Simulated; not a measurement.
# PtS2 monolayer (1T): modes against biaxial strain in the plane of the sheet

Aim: how do the optical modes of PtS2 monolayer (1T) shift and split under this strain?

Program: an electronic-structure code. Level of theory: DFT PBEsol, scalar-relativistic, plane waves, PAW; PAW set soft_1. Results are calculated unless marked as measured.

Report form: the programs' logs are mostly left out.

## 1. The structure

The cell holds 3 atoms: 1 Pt and 2 S. Its edges and angles: a = 3.520 Å, b = 3.520 Å, c = 29.504 Å, α = 90.0°, β = 90.0°, γ = 120.0°. Vacuum lies along c. The height across the vacuum is the one that the program set for its solve, not the one typed.

## 2. A rough relaxation first

The start is far from rest, so a relaxation with loose tolerances brings it close first. The program lengthens the typed cell of 20.0 Å along the normal to 29.5 Å, as its cut-off of the electrostatics needs, and moves no atom.

input.yaml

```yaml
crystal:
  lattice:
    - [3.52, 0.0, 0.0]
    - [-1.76, 3.04841, 0.0]
    - [0.0, 0.0, 20.0]
  atoms:
    - { symbol: Pt, position: [0.0, 0.0, 0.5] }
    - { symbol: S, position: [0.333333, 0.666667, 0.5713] }
    - { symbol: S, position: [0.666667, 0.333333, 0.4287] }
  periodic: [true, true, false]
kpoints:
  mp_grid: { grid: [6, 6, 1] }
hamiltonian:
  xc: pbesol
  pseudopotentials: { kind: paw, paw: { folder: soft_1 }, xc_functional: pbe }
scf:
  occupations: { method: gaussian, width: 0.1 }
output:
  forces: true
  stress: true
  eigenvalues: true
relax:
  adjacent_minimum: "off"
  f_tol: 0.05
  max_steps: 80
  cell: { stress_2d_tol: 0.02 }
```

Launch:

```
$ dft run input.yaml --threads 4 --pin off --max-ram 16384MiB --backend cpu --events-out ev --progress --plain --runs-dir out
```

Elapsed: 4.8 s, on 4 threads of Arm Neoverse V2, shared host; peak memory 0.53 GiB.

Relaxation path:

| step | energy less that of the first step (eV) | largest force component (eV/Å) | volume (Å³) |
| --- | --- | --- | --- |
| 1 | 0.0000 | 2.2322 | 316.59 |
| 2 | -0.4765 | 0.0099 | 315.10 |
| 3 | -0.4801 | 0.0141 | 318.84 |
| 4 | -0.4802 | 0.0030 | 319.59 |
| 5* | -0.4803 | 0.0029 | 319.59 |

Relaxation steps marked * repeat the geometry before them on a plane-wave basis chosen anew for their cell, so energy and pressure can jump there.

Forces are held to the 12 operations that the run works with; a distortion that breaks them can't arise in this run.

| cell as run | before | after | change |
| --- | --- | --- | --- |
| a (Å) | 3.520 | 3.537 | +0.5 % |
| b (Å) | 3.520 | 3.537 | +0.5 % |

The atoms that moved most (Å, along periodic axes as changes of fractional coordinates times the final cell, across vacuum about the mean position):

| atom | dx | dy | dz | length |
| --- | --- | --- | --- | --- |
| S2 | 0.000 | 0.000 | -0.211 | 0.211 |
| S3 | 0.000 | 0.000 | 0.211 | 0.211 |

The relaxed structure:

```xyz
3
Lattice="3.5366 0.0000 0.0000 -1.7683 3.0628 0.0000 0.0000 0.0000 29.5040" Properties=species:S:1:pos:R:3
Pt    0.0000    0.0000   10.0000
S     0.0000    2.0419   11.2154
S     1.7683    1.0209    8.7846
```

A gap read on the k-mesh alone can miss the band edges.

This step gave:

- gap on the k-mesh: 2.063 eV
- area per atom: 3.611 Å²

The relaxation ends with a largest force component of 0.0029 eV/Å.

## 3. Bringing the structure to rest

The cell and atoms are relaxed, since residual forces and stress would shift the frequencies.

input.yaml

```yaml
crystal:
  lattice:
    - [3.53664299, 0.0, 0.0]
    - [-1.768321495, 3.0628226735, 0.0]
    - [0.0, 0.0, 29.504]
  atoms:
    - { symbol: Pt, position: [0.0, 0.0, 0.3389370933] }
    - { symbol: S, position: [0.3333333333, 0.6666666667, 0.3801328872] }
    - { symbol: S, position: [0.6666666667, 0.3333333333, 0.2977412993] }
  periodic: [true, true, false]
kpoints:
  mp_grid: { grid: [9, 9, 1] }
hamiltonian:
  xc: pbesol
  pseudopotentials: { kind: paw, paw: { folder: soft_1 }, xc_functional: pbe }
scf:
  occupations: { method: gaussian, width: 0.02 }
output:
  forces: true
  stress: true
  eigenvalues: true
  write_density: true
  write_potential: true
  elf: true
  volumetric_format: npy
relax:
  adjacent_minimum: "off"
  f_tol: 0.005
  max_steps: 80
  cell: { stress_2d_tol: 0.02 }
```

Wall time 5 s (4 threads); peak memory 0.59 GiB.

Little changed from the start: no atom moved by 0.005 Å and no cell edge by 0.1 %.

This step gave:

```
gap on the k-mesh : 1.822 eV
area per atom     : 3.609 Å²
```

ELF in the ac plane at fractional y = 0.000, with atoms of Pt within 0.2 Å of it. It is the smooth field of the valence electrons, not physical close to the nuclei.

Ten even steps from '0' (0.00) to '9' (0.68), each cell a mean:
```
00000000000000
00000000000000
00000000000000
00000000000000
00000000000000
00000000000000
00000000000000
00000000000000
00000000000000
00000000000000
00000000000000
00000000000000
00000000000000
00001345431000
22236899985322
88754444444678
66545777765456
00124789863110
00000111100000
00000000000000
00000000000000
00000000000000
00000000000000
00000000000000
```
Columns run along a (3.5 Å), rows up along c (29.5 Å). Atoms in or near the plane, at fractional coordinates: Pt at (0.00, 0.34).

Electrostatic potential energy in the ac plane at fractional y = 0.000, with atoms of Pt within 0.2 Å of it. With pseudopotentials it is smooth inside the atoms' cores, unlike the true potential.

Values in eV, 24 rows by 14 columns, each cell a mean:
```
  0   0   0   0   0   0   0   0   0   0   0   0   0   0
  0   0   0   0   0   0   0   0   0   0   0   0   0   0
  0   0   0   0   0   0   0   0   0   0   0   0   0   0
  0   0   0   0   0   0   0   0   0   0   0   0   0   0
  0   0   0   0   0   0   0   0   0   0   0   0   0   0
  0   0   0   0   0   0   0   0   0   0   0   0   0   0
  0   0   0   0   0   0   0   0   0   0   0   0   0   0
  0   0   0   0   0   0   0   0   0   0   0   0   0   0
  0   0   0   0   0   0   0   0   0   0   0   0   0   0
  0   0   0   0   0   0   0   0   0   0   0   0   0   0
  0   0   0   0   0   0   0   0   0   0   0   0   0   0
  0   0   0   0   0   0   0   0   0   0   0   0   0   0
  0   0   0   0   0   0   0   0   0   0   0   0   0   0
  0   0   0   0   0   0  -1  -1  -1   0   0   0   0   0
 -4  -4  -3  -3  -4  -5  -6  -7  -6  -5  -3  -3  -4  -4
-18 -18 -17 -16 -12  -7  -5  -5  -5  -7 -13 -16 -17 -18
-14 -13 -12 -11  -8  -7  -7  -7  -7  -7  -8 -11 -13 -13
 -1  -1  -1  -1  -2  -2  -3  -3  -3  -2  -2  -1  -1  -1
  0   0   0   0   0   0   0   0   0   0   0   0   0   0
  0   0   0   0   0   0   0   0   0   0   0   0   0   0
  0   0   0   0   0   0   0   0   0   0   0   0   0   0
  0   0   0   0   0   0   0   0   0   0   0   0   0   0
  0   0   0   0   0   0   0   0   0   0   0   0   0   0
  0   0   0   0   0   0   0   0   0   0   0   0   0   0
```
Columns run along a (3.5 Å; values clipped at the 3rd and 97th percentile), rows up along c (29.5 Å). Atoms in or near the plane, at fractional coordinates: Pt at (0.00, 0.34).

Valence density in the ac plane at fractional y = 0.000, with atoms of Pt within 0.2 Å of it. It is the smooth field of the valence electrons, not physical close to the nuclei.

Ten steps, logarithmic in the rise over the least value, from '0' (0.00 × 1e0 e/Å³) to '9' (7.78 × 1e0 e/Å³), each cell a mean:
```
00000000000000
00000000000000
00000000000000
00000000000000
00000000000000
00000000000000
00000000000000
00000000000000
00000000000000
00000000000000
00000000000000
00000000000000
00000000000000
00000000000000
22222333322222
99864333335789
87643333334567
00011122211100
00000000000000
00000000000000
00000000000000
00000000000000
00000000000000
00000000000000
```
Columns run along a (3.5 Å), rows up along c (29.5 Å). Atoms in or near the plane, at fractional coordinates: Pt at (0.00, 0.34).

## 4. Tight relaxation

Phonons need small forces and stress, so the relaxation is finished with tight tolerances on 9×9×1 k points.

input.yaml, the sections that differ from step 3:

```yaml
crystal:
  lattice:
    - [3.5357715393, 0.0, 0.0]
    - [-1.7678857697, 3.062067975, 0.0]
    - [0.0, 0.0, 29.504]
  atoms:
    - { symbol: Pt, position: [0.0, 0.0, 0.3389370933] }
    - { symbol: S, position: [0.3333333333, 0.6666666667, 0.3801902729] }
    - { symbol: S, position: [0.6666666667, 0.3333333333, 0.2976839136] }
  periodic: [true, true, false]
scf:
  occupations: { method: fixed }
output:
  forces: true
  stress: true
  eigenvalues: true
relax:
  adjacent_minimum: "off"
  f_tol: 0.001
  max_steps: 60
  cell: { stress_2d_tol: 0.002 }
# kpoints, hamiltonian: as in step 3
```

The job ended after 5.8 s (4 threads; peak memory 0.58 GiB; 21 s of CPU time).

Little changed from the start: no atom moved by 0.005 Å and no cell edge by 0.1 %.

The largest force component left is 0.0096 meV/Å, within the tolerances set.

## 5. Modes at rest

The force constants come from the linear response of the density to a displacement.

The modes at rest are the reference of the series.

input.yaml, the sections that differ from step 4:

```yaml
crystal:
  lattice:
    - [3.5358486852, 0.0, 0.0]
    - [-1.7679243426, 3.0621347853, 0.0]
    - [0.0, 0.0, 29.504]
  atoms:
    - { symbol: Pt, position: [0.0, 0.0, 0.3389370933] }
    - { symbol: S, position: [0.3333333333, 0.6666666667, 0.3801783493] }
    - { symbol: S, position: [0.6666666667, 0.3333333333, 0.2976958373] }
  periodic: [true, true, false]
output:
  eigenvalues: true
phonons:
  method: dfpt
# kpoints, hamiltonian, scf: as in step 4
# relax: removed
```

It took 28 s on 4 threads; peak memory 0.94 GiB.

This step gave:

```
sum-rule residual before enforcement                    : 2.78e-4 eV/Å²
point group                                             : -3m
highest optical mode at the zone centre (no LO-TO term) : 335.2 cm⁻¹
lowest optical zone-centre mode                         : 300.0 cm⁻¹
```

Without the LO-TO term. Patterns of degenerate modes are one choice out of their space. The modes at Γ (shares of kinetic energy by element, %):

| mode | frequency (cm⁻¹) | symmetry | Pt % | S % |
| --- | --- | --- | --- | --- |
| 1 | 0.0 | acoustic | 75 | 25 |
| 2 | 0.0 | acoustic | 75 | 25 |
| 3 | 0.0 | acoustic | 75 | 25 |
| 4 | 300.0 | Eg | 0 | 100 |
| 5 | 300.0 | Eg | 0 | 100 |
| 6 | 320.2 | Eu | 25 | 75 |
| 7 | 320.2 | Eu | 25 | 75 |
| 8 | 325.8 | A2u | 25 | 75 |
| 9 | 335.2 | A1g | 0 | 100 |

Displacements in mode 4 (300.0 cm⁻¹), the largest set to 1:
```
Pt1  0.00  0.00  0.00
S2  -0.54  1.00  0.00
S3   0.54 -1.00  0.00
```

Displacements in mode 9 (335.2 cm⁻¹), the largest set to 1:
```
Pt1  0.00  0.00  0.00
S2   0.00  0.00  1.00
S3   0.00  0.00 -1.00
```

Before it was imposed, the acoustic sum rule was missed by 2.8e-4 eV/Å². Small misses are needed for a sound result but don't prove that mesh and cutoff are converged. The lowest optical mode is real, 300 cm⁻¹.

## 6. Relaxation of a member: biaxial strain of +5 % in the plane of the sheet

The cell takes a biaxial strain of +5 % in the plane of the sheet. The cell is held, and the atoms relax in it.

input.yaml, the sections that differ from step 5:

```yaml
crystal:
  lattice:
    - [3.7126411194, 0.0, 0.0]
    - [-1.8563205597, 3.2152415245, 0.0]
    - [0.0, 0.0, 29.504]
  atoms:
    - { symbol: Pt, position: [0.0, 0.0, 0.3389370933] }
    - { symbol: S, position: [0.3333333333, 0.6666666667, 0.3774305348] }
    - { symbol: S, position: [0.6666666667, 0.3333333333, 0.3004436518] }
  periodic: [true, true, false]
output:
  forces: true
  stress: true
  eigenvalues: true
relax:
  adjacent_minimum: "off"
  f_tol: 0.001
  max_steps: 60
# kpoints, hamiltonian, scf: as in step 5
# phonons: removed
```

It took 5.6 s on 4 threads; peak memory 0.59 GiB.

Relaxation path:

| step | energy less that of the first step (eV) | largest force component (eV/Å) |
| --- | --- | --- |
| 1 | 0.0000 | 0.2201 |
| 2 | -0.0037 | 0.0906 |
| 3 | -0.0044 | 0.0008 |
| 4 | -0.0044 | 0.0008 |

The run keeps the 12 symmetry operations that it works with, so distortions that break them were not tested.

The atoms that moved most (Å):

| atom | dx | dy | dz | length |
| --- | --- | --- | --- | --- |
| S2 | 0.000 | 0.000 | -0.020 | 0.020 |
| S3 | 0.000 | 0.000 | 0.020 | 0.020 |

The relaxed structure:

```cif
data_structure
_symmetry_space_group_name_H-M 'P 1'
_symmetry_Int_Tables_number 1
_cell_length_a 3.7126
_cell_length_b 3.7126
_cell_length_c 29.5040
_cell_angle_alpha 90.000
_cell_angle_beta 90.000
_cell_angle_gamma 120.000
_cell_volume 352.19
loop_
_atom_site_label
_atom_site_type_symbol
_atom_site_fract_x
_atom_site_fract_y
_atom_site_fract_z
_atom_site_occupancy
Pt1 Pt 0.00000 0.00000 0.33894 1
S2 S 0.33333 0.66667 0.37675 1
S3 S 0.66667 0.33333 0.30112 1
```

Numbers from this step:

- gap on the k-mesh: 1.490 eV
- area per atom: 3.979 Å²

The largest force component left is 0.76 meV/Å.

## 7. Modes of this member: biaxial strain of +5 % in the plane of the sheet

The zone-centre modes follow for biaxial strain of +5 % in the plane of the sheet.

input.yaml, the sections that differ from step 6:

```yaml
crystal:
  lattice:
    - [3.7126411194, 0.0, 0.0]
    - [-1.8563205597, 3.2152415245, 0.0]
    - [0.0, 0.0, 29.504]
  atoms:
    - { symbol: Pt, position: [0.0, 0.0, 0.3389370933] }
    - { symbol: S, position: [0.3333333333, 0.6666666667, 0.3767537845] }
    - { symbol: S, position: [0.6666666667, 0.3333333333, 0.3011204021] }
  periodic: [true, true, false]
output:
  eigenvalues: true
phonons:
  method: dfpt
# kpoints, hamiltonian, scf: as in step 6
# relax: removed
```

Run time: 37 s. Hardware: 4 threads; peak memory 1 GiB; 2.3 min of CPU time.

Numbers from this step:

| Item | Value |
| --- | --- |
| sum-rule residual before enforcement | 2.53e-4 eV/Å² |
| highest optical mode at the zone centre (no LO-TO term) | 317.4 cm⁻¹ |
| lowest optical zone-centre mode | 276.3 cm⁻¹ |

Without the LO-TO term. Patterns of degenerate modes are one choice out of their space. The modes at Γ (shares of kinetic energy by element, %):

| mode | frequency (cm⁻¹) | symmetry | Pt % | S % |
| --- | --- | --- | --- | --- |
| 1 | 0.0 | acoustic | 75 | 25 |
| 2 | 0.0 | acoustic | 75 | 25 |
| 3 | 0.0 | acoustic | 75 | 25 |
| 4 | 276.3 | Eu | 25 | 75 |
| 5 | 276.3 | Eu | 25 | 75 |
| 6 | 286.1 | Eg | 0 | 100 |
| 7 | 286.1 | Eg | 0 | 100 |
| 8 | 307.5 | A1g | 0 | 100 |
| 9 | 317.4 | A2u | 25 | 75 |

The lowest optical mode is real, 276 cm⁻¹, and the highest lies at 317.4 cm⁻¹.

Between step 5 and this run (strain 5 %) the value for the highest optical mode at the zone centre (no LO-TO term) moves from 335 cm⁻¹ to 317 cm⁻¹ (-5 %).

## 8. Relaxation of a member: biaxial strain of -3 % in the plane of the sheet

The cell takes a biaxial strain of -3 % in the plane of the sheet. The cell is held, and the atoms relax in it.

input.yaml, the sections that differ from step 7:

```yaml
crystal:
  lattice:
    - [3.4297732245, 0.0, 0.0]
    - [-1.7148866123, 2.9702707417, 0.0]
    - [0.0, 0.0, 29.504]
  atoms:
    - { symbol: Pt, position: [0.0, 0.0, 0.3389370933] }
    - { symbol: S, position: [0.3333333333, 0.6666666667, 0.3816078025] }
    - { symbol: S, position: [0.6666666667, 0.3333333333, 0.2962663841] }
  periodic: [true, true, false]
output:
  forces: true
  stress: true
  eigenvalues: true
relax:
  adjacent_minimum: "off"
  f_tol: 0.001
  max_steps: 60
# kpoints, hamiltonian, scf: as in step 7
# phonons: removed
```

Wall time 4.9 s (4 threads); peak memory 0.54 GiB; 18 s of CPU time.

The steps of the relaxation:

| step | energy less that of the first step (eV) | largest force component (eV/Å) |
| --- | --- | --- |
| 1 | 0.0000 | 0.3137 |
| 2 | -0.0066 | 0.0513 |
| 3 | -0.0068 | 0.0001 |
| 4 | -0.0068 | 0.0000 |

Forces are held to the 12 operations that the run works with; a distortion that breaks them can't arise in this run.

The atoms that moved most (Å):

| atom | dx | dy | dz | length |
| --- | --- | --- | --- | --- |
| S3 | 0.000 | 0.000 | -0.022 | 0.022 |
| S2 | 0.000 | 0.000 | 0.022 | 0.022 |

Final coordinates:

```
Pt S
1.0
     3.42977    0.00000    0.00000
    -1.71489    2.97027    0.00000
     0.00000    0.00000   29.50400
Pt S
1 2
Direct
  0.00000 0.00000 0.33894
  0.33333 0.66667 0.38234
  0.66667 0.33333 0.29553
```

This step gave:

```
gap on the k-mesh : 1.809 eV
area per atom     : 3.396 Å²
```

The largest force component left is 0.044 meV/Å.

## 9. Modes of this member: biaxial strain of -3 % in the plane of the sheet

The zone-centre modes follow for biaxial strain of -3 % in the plane of the sheet.

input.yaml, the sections that differ from step 8:

```yaml
crystal:
  lattice:
    - [3.4297732245, 0.0, 0.0]
    - [-1.7148866123, 2.9702707417, 0.0]
    - [0.0, 0.0, 29.504]
  atoms:
    - { symbol: Pt, position: [0.0, 0.0, 0.3389370933] }
    - { symbol: S, position: [0.3333333333, 0.6666666667, 0.3823439415] }
    - { symbol: S, position: [0.6666666667, 0.3333333333, 0.2955302451] }
  periodic: [true, true, false]
output:
  eigenvalues: true
phonons:
  method: dfpt
# kpoints, hamiltonian, scf: as in step 8
# relax: removed
```

Run time: 29 s. Hardware: 4 threads; peak memory 0.91 GiB.

This step gave:

```yaml
sum_rule_residual_before_enforcement: 3.78e-4 eV/Å²
highest_optical_mode_at_the_zone_centre_no_lo_to_term: 346.6 cm⁻¹
lowest_optical_zone_centre_mode: 303.5 cm⁻¹
```

Without the LO-TO term. Patterns of degenerate modes are one choice out of their space. The modes at Γ (shares of kinetic energy by element, %):

| mode | frequency (cm⁻¹) | symmetry | Pt % | S % |
| --- | --- | --- | --- | --- |
| 1 | 0.0 | acoustic | 75 | 25 |
| 2 | 0.0 | acoustic | 75 | 25 |
| 3 | 0.0 | acoustic | 75 | 25 |
| 4 | 303.5 | Eg | 0 | 100 |
| 5 | 303.5 | Eg | 0 | 100 |
| 6 | 323.5 | A2u | 25 | 75 |
| 7 | 338.5 | Eu | 25 | 75 |
| 8 | 338.5 | Eu | 25 | 75 |
| 9 | 346.6 | A1g | 0 | 100 |

The lowest optical mode is real, 303 cm⁻¹, and the highest lies at 346.6 cm⁻¹.

Between step 5 and this run (strain -3 %) the value for the highest optical mode at the zone centre (no LO-TO term) moves from 335 cm⁻¹ to 347 cm⁻¹ (+3 %).

## 10. All members side by side

The members are set side by side, also those not shown above.

Energies are extrapolated to zero smearing, and E0 is that at rest; the cell is clamped and the atoms are relaxed. State of the crystal along the series:

| strain (%) | E - E0 (meV/atom) | gap on mesh (eV) |
| --- | --- | --- |
| -3 | 23.74 | 1.809 |
| -2 | 10.47 | 1.855 |
| -1 | 2.595 | 1.842 |
| 0 | 0 | 1.822 |
| 1 | 2.545 | 1.798 |
| 2 | 10.05 | 1.729 |
| 3 | 22.34 | 1.653 |
| 4 | 39.19 | 1.572 |
| 5 | 60.35 | 1.49 |

Optical modes are counted from below at rest and tracked from member to member by their patterns, and modes that stay within 0.3 cm⁻¹ of each other stand once; labels, where given, are those at rest; the cell is clamped and the atoms are relaxed. Optical modes along the series:

| strain (%) | optical mode 1 Eg (cm⁻¹) | optical mode 2 Eu (cm⁻¹) | optical mode 3 A2u (cm⁻¹) | optical mode 4 A1g (cm⁻¹) |
| --- | --- | --- | --- | --- |
| -3 | 303.5 | 338.5 | 323.5 | 346.6 |
| -2 | 302.8 | 333.2 | 324.8 | 343.3 |
| -1 | 301.6 | 327.1 | 325.6 | 339.5 |
| 0 | 300 | 320.2 | 325.8 | 335.2 |
| 1 | 298 | 312.7 | 325.4 | 330.5 |
| 2 | 295.6 | 304.4 | 324.4 | 325.4 |
| 3 | 292.8 | 295.6 | 322.7 | 319.9 |
| 4 | 289.6 | 286.2 | 320.4 | 313.9 |
| 5 | 286.1 | 276.3 | 317.4 | 307.5 |

Value and slope at zero strain of a cubic (a lower polynomial where under five rows exist) through the rows within 2 % of rest. Slopes at rest:

| mode | frequency (cm⁻¹) | shift per percent of strain (cm⁻¹) |
| --- | --- | --- |
| optical mode 1 Eg | 300 | -1.83 |
| optical mode 2 Eu | 320.3 | -7.25 |
| optical mode 3 A2u | 325.8 | -0.06 |
| optical mode 4 A1g | 335.2 | -4.47 |

## 11. Outcome

- members: 9
- highest optical mode at the zone centre (no LO-TO term), at rest: 335.2 cm⁻¹
- optical mode 1 Eg, shift per percent: -1.83 cm⁻¹
- optical mode 2 Eu, shift per percent: -7.25 cm⁻¹
- optical mode 3 A2u, shift per percent: -0.06 cm⁻¹
- optical mode 4 A1g, shift per percent: -4.47 cm⁻¹

In words: Within 2 % of rest optical mode 1 Eg and optical mode 3 A2u bend away from a straight line, so a single slope holds only near rest. The fastest shift in the table of slopes is -7.2 cm⁻¹ for each percent (optical mode 2 Eu). These are harmonic frequencies at zero temperature: anharmonic shifts, linewidths and thermal expansion are left out. Spin-orbit coupling is left out, which can matter for the heavy elements here. The starting cell was built on a prototype and not taken from a measurement. The PAW files were made for PBE; the program adapts parts of them to the functional of the run, but their partial waves stay those of PBE, an approximation that was not tested in this session. Only the zone centre was solved, so an instability at another wavevector cannot show here. In a sheet the LO-TO splitting vanishes at the zone centre, so no such term is missing here.

[Logs are printed without paths, hosts, clocks, repeated set-up lines and the standing remarks that a program may print on its own settings, such as how far it seeks lower states.]

[Hosts, paths, dates, database ids (printed as entryN), source tags and the programs' standing remarks are cut or masked in the printed files.]
